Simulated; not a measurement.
**W(100) with 4 layers of random W-Ir, 2x2: scattering by chemical disorder**

Aim: the residual resistivity of a random alloy, from W(100) with 4 layers of random W-Ir, 2x2 and longer regions.

Program: an electronic-structure code. Level of theory: plane-wave DFT, PBE, PAW files; ballistic transport by layer matching (Landauer), zero bias; PAW set soft_1. Results are calculated unless marked as measured.

Report form: the programs' logs are mostly left out.

## (1) The starting structure

The cell holds 56 atoms: 54 W and 2 Ir. Cell: a = 6.330 Å, b = 6.330 Å, c = 22.154 Å, α = 90.0°, β = 90.0°, γ = 90.0°. It derives from W. Regions: lead, 40 atoms (40 W); scattering region, 16 atoms (14 W and 2 Ir). The structure is stacked along c, and the current runs across the ab planes.

## (2) With 4 alloy layers

In 4 layers a share of 0.125 of the sites is given to Ir at random. The layers about the cell's end stay perfect and serve as the lead. Energies from -0.05 to 0.05 eV in steps of 0.05 eV are too few for the program's thermal sum, so it prints no conductance; for a metal the transmission near the Fermi level serves, at a fraction of the cost.

input.yaml

```yaml
crystal:
  lattice:
    - [6.3296, 0.0, 0.0]
    - [0.0, 6.3296, 0.0]
    - [0.0, 0.0, 22.1536]
  atoms:
    - { symbol: W, position: [0.0, 0.0, 0.0357142857] }
    - { symbol: W, position: [0.0, 0.5, 0.0357142857] }
    - { symbol: W, position: [0.5, 0.0, 0.0357142857] }
    - { symbol: W, position: [0.5, 0.5, 0.0357142857] }
    - { symbol: W, position: [0.25, 0.25, 0.1071428571] }
    - { symbol: W, position: [0.25, 0.75, 0.1071428571] }
    - { symbol: W, position: [0.75, 0.25, 0.1071428571] }
    - { symbol: W, position: [0.75, 0.75, 0.1071428571] }
[... 44 atom lines left out ...]
    - { symbol: W, position: [0.25, 0.25, 0.9642857143] }
    - { symbol: W, position: [0.25, 0.75, 0.9642857143] }
    - { symbol: W, position: [0.75, 0.25, 0.9642857143] }
    - { symbol: W, position: [0.75, 0.75, 0.9642857143] }
kpoints:
  mp_grid: { grid: [4, 4, 1] }
hamiltonian:
  xc: pbe
  pseudopotentials: { kind: paw, paw: { folder: soft_1 } }
scf:
  occupations: { method: fermi_dirac, width: 0.1 }
output:
  transmission: { leads: [[0, 4]], kmesh: [8, 8], e_range: [-0.05, 0.05], de: 0.05 }
  write_potential: true
  write_density: true
  volumetric_format: npy
```

The run is started by

```console
$ dft run input.yaml --threads 4 --pin off --max-ram 15360MiB --backend cpu --events-out ev --progress --plain --runs-dir out
```

Elapsed: 4.5 min, on 4 threads of Arm Neoverse V2, shared host; peak memory 7.7 GiB; 17 min of CPU time.

This step gave:

```yaml
free_energy: -584711.8147 eV
energy_at_zero_smearing: -584711.2145 eV
fermi_energy: 22.49 eV
cell_area: 40.06 Å²
transmission_per_spin_nearest_the_fermi_level: 3.555
open_channels_per_spin_nearest_the_fermi_level: 5.656
step_of_the_lead_s_potential: 6.8 meV
```

Per spin. Transmission, zone mean against energy, zero at the Fermi level:

```tsv
energy (eV)	transmission, zone mean
-0.0500	3.50
0.0000	3.56
0.0500	3.66
```

Per spin. Open channels, zone mean, lead against energy, zero at the Fermi level:

```tsv
energy (eV)	open channels, zone mean, lead
-0.0500	5.03
0.0000	5.66
0.0500	5.53
```

Transmission over k1 and k2. At 0.0000 eV from the Fermi level.

Values, 8 rows by 8 columns:
```
 0.1  0.8  2.1  2.3  3.5  2.3  2.1  0.8
 1.8  2.1  1.7  4.3  6.3  4.3  1.7  2.1
 3.2  2.3  4.3  8.0  9.5  8.0  4.3  2.3
 3.8  3.5  6.3  9.5 10.6  9.5  6.3  3.5
 3.2  2.3  4.3  8.0  9.5  8.0  4.3  2.3
 1.8  2.1  1.7  4.3  6.3  4.3  1.7  2.1
 0.1  0.8  2.1  2.3  3.5  2.3  2.1  0.8
 0.0  0.1  1.8  3.2  3.8  3.2  1.8  0.1
```
Columns: k1 (b1) from -0.5 to 0.375; rows upwards: k2 (b2) from -0.5 to 0.375.

Open channels over k1 and k2. At 0.0000 eV from the Fermi level.

Ten even steps from '_' (0.0) to '@' (14.0):
```
..__::::++::::__
..::..++##++..::
::::++@@@@@@++::
++++##@@@@@@##++
::::++@@@@@@++::
..::..++##++..::
..__::::++::::__
__....::++::....
```
Columns: k1 (b1) from -0.5 to 0.375; rows upwards: k2 (b2) from -0.5 to 0.375.

Over the solved energies the transmission per spin lies between 3.50 and 3.66, out of 5.41 channels of the lead on average (up to 5.66).

## (3) With 8 alloy layers

In 8 layers a share of 0.125 of the sites is given to Ir at random. A fresh draw is used; the growth of the resistance with length is what counts.

System of this step: W(100) with 8 layers of random W-Ir, 2x2. The cell holds 72 atoms: 68 W and 4 Ir. Cell: a = 6.330 Å, b = 6.330 Å, c = 28.483 Å, α = 90.0°, β = 90.0°, γ = 90.0°. It derives from W. Regions: lead, 40 atoms (40 W); scattering region, 32 atoms (28 W and 4 Ir). The structure is stacked along c, and the current runs across the ab planes.

input.yaml

```yaml
crystal:
  lattice:
    - [6.3296, 0.0, 0.0]
    - [0.0, 6.3296, 0.0]
    - [0.0, 0.0, 28.4832]
  atoms:
    - { symbol: W, position: [0.0, 0.0, 0.0277777778] }
    - { symbol: W, position: [0.0, 0.5, 0.0277777778] }
    - { symbol: W, position: [0.5, 0.0, 0.0277777778] }
    - { symbol: W, position: [0.5, 0.5, 0.0277777778] }
    - { symbol: W, position: [0.25, 0.25, 0.0833333333] }
    - { symbol: W, position: [0.25, 0.75, 0.0833333333] }
    - { symbol: W, position: [0.75, 0.25, 0.0833333333] }
    - { symbol: W, position: [0.75, 0.75, 0.0833333333] }
[... 60 atom lines left out ...]
    - { symbol: W, position: [0.25, 0.25, 0.9722222222] }
    - { symbol: W, position: [0.25, 0.75, 0.9722222222] }
    - { symbol: W, position: [0.75, 0.25, 0.9722222222] }
    - { symbol: W, position: [0.75, 0.75, 0.9722222222] }
kpoints:
  mp_grid: { grid: [4, 4, 1] }
hamiltonian:
  xc: pbe
  pseudopotentials: { kind: paw, paw: { folder: soft_1 } }
scf:
  occupations: { method: fermi_dirac, width: 0.1 }
output:
  transmission: { leads: [[0, 4]], kmesh: [8, 8], e_range: [-0.05, 0.05], de: 0.05 }
  write_potential: true
  write_density: true
  volumetric_format: npy
```

Run time: 16 min. Hardware: 4 threads; peak memory 8 GiB; 62 min of CPU time.

Numbers from this step:

| Item | Value |
| --- | --- |
| free energy | -753987.6290 eV |
| energy at zero smearing | -753986.8747 eV |
| Fermi energy | 22.46 eV |
| transmission per spin nearest the Fermi level | 2.744 |
| open channels per spin nearest the Fermi level | 5.031 |
| step of the lead's potential | 17.1 meV |

Per spin. The transmission, zone mean by energy, zero at the Fermi level:

```tsv
energy (eV)	transmission, zone mean
-0.0500	2.77
0.0000	2.74
0.0500	2.82
```

Over the solved energies the transmission per spin lies between 2.74 and 2.82, out of 5.11 channels of the lead on average (up to 5.66).

## (4) With 12 alloy layers

In 12 layers a share of 0.125 of the sites is given to Ir at random. A fresh draw is used; the growth of the resistance with length is what counts.

System of this step: W(100) with 12 layers of random W-Ir, 2x2. The cell holds 88 atoms: 82 W and 6 Ir. Its edges and angles: a = 6.330 Å, b = 6.330 Å, c = 34.813 Å, α = 90.0°, β = 90.0°, γ = 90.0°. It derives from W. Regions: lead, 40 atoms (40 W); scattering region, 48 atoms (42 W and 6 Ir). The structure is stacked along c, and the current runs across the ab planes.

input.yaml

```yaml
crystal:
  lattice:
    - [6.3296, 0.0, 0.0]
    - [0.0, 6.3296, 0.0]
    - [0.0, 0.0, 34.8128]
  atoms:
    - { symbol: W, position: [0.0, 0.0, 0.0227272727] }
    - { symbol: W, position: [0.0, 0.5, 0.0227272727] }
    - { symbol: W, position: [0.5, 0.0, 0.0227272727] }
    - { symbol: W, position: [0.5, 0.5, 0.0227272727] }
    - { symbol: W, position: [0.25, 0.25, 0.0681818182] }
    - { symbol: W, position: [0.25, 0.75, 0.0681818182] }
    - { symbol: W, position: [0.75, 0.25, 0.0681818182] }
    - { symbol: W, position: [0.75, 0.75, 0.0681818182] }
[... 76 atom lines left out ...]
    - { symbol: W, position: [0.25, 0.25, 0.9772727273] }
    - { symbol: W, position: [0.25, 0.75, 0.9772727273] }
    - { symbol: W, position: [0.75, 0.25, 0.9772727273] }
    - { symbol: W, position: [0.75, 0.75, 0.9772727273] }
kpoints:
  mp_grid: { grid: [4, 4, 1] }
hamiltonian:
  xc: pbe
  pseudopotentials: { kind: paw, paw: { folder: soft_1 } }
scf:
  occupations: { method: fermi_dirac, width: 0.1 }
output:
  transmission: { leads: [[0, 4]], kmesh: [8, 8], e_range: [-0.05, 0.05], de: 0.05 }
  write_potential: true
  write_density: true
  volumetric_format: npy
```

Elapsed: 21 min, on 4 threads; peak memory 8.6 GiB.

Numbers from this step:

```
free energy                                    : -923263.7220 eV
energy at zero smearing                        : -923262.8236 eV
Fermi energy                                   : 22.47 eV
transmission per spin nearest the Fermi level  : 2.703
open channels per spin nearest the Fermi level : 5.281
step of the lead's potential                   : 2.3 meV
```

Per spin. Table of transmission, zone mean by energy, zero at the Fermi level:

```tsv
energy (eV)	transmission, zone mean
-0.0500	2.60
0.0000	2.70
0.0500	2.76
```

Over the solved energies the transmission per spin lies between 2.60 and 2.76, out of 5.32 channels of the lead on average (up to 5.78).

## (5) Resistance against length

This step: plane-wave DFT, PBE, PAW files; ballistic transport by layer matching (Landauer), zero bias; residual resistivity from the slope of the area resistance, atoms on the host's lattice; PAW set soft_1.

Numbers from this step:

```yaml
resistivity: 36.48 µΩ cm
intercept: 0.3033 fΩ m²
scatter_about_the_fit: 0.06085 fΩ m²
```

Resistance, by row:

```tsv
run	length (Å)	T	channels N	RA (fΩ m²)
n4	6.33	3.572	5.406	0.4911
n8	12.66	2.777	5.115	0.8511
n12	18.99	2.687	5.323	0.9529
```

Table of area resistance by length of the alloy:

```tsv
length of the alloy (Å)	area resistance (fΩ m²)
6.33	0.491
12.66	0.851
18.99	0.953
```

The area resistance goes from 0.49 to 0.95 fΩ m² between 6.3 and 19.0 Å, a slope of 36 µΩ cm.

By hand from the end points: (0.9529 − 0.4911) fΩ m² / (18.99 − 6.33) Å = 36 µΩ cm, since 1 fΩ m² per Å is 1000 µΩ cm.

## (6) What came out

* resistivity from the slope: 36.5 µΩ cm
* area resistance over 6.33 Å: 0.491 fΩ m²
* area resistance over 12.7 Å: 0.851 fΩ m²
* area resistance over 19.0 Å: 0.953 fΩ m²

The slope gives 36 µΩ cm. The points scatter by 0.061 fΩ m² about the line, with one random draw a length in a 2x2 cell, so the slope is a rough value. The lead's own channel count moves between the runs (5.41, 5.11 and 5.32), which shifts RA and the slope too. Read with a model of isotropic scattering on a spherical Fermi surface and the lead's 1.0×10¹⁵ S/m², this slope means a mean free path near 21 Å; over these lengths the model's slope is 1.04 times its bulk resistivity, which would be 35 µΩ cm. The draw over the shortest length came out nearly ordered, with 32 symmetry operations, so that point is a poor sample of a random alloy. The atoms sit on the host's lattice, so scattering by size misfit is left out. Spin-orbit coupling is left out, which matters for Ir and W.

[Logs are printed without paths, hosts, clocks, repeated set-up lines and the standing remarks that a program may print on its own settings, such as how far it seeks lower states.]

[Hosts, paths, dates, database ids (printed as entryN), source tags and the programs' standing remarks are cut or masked in the printed files.]
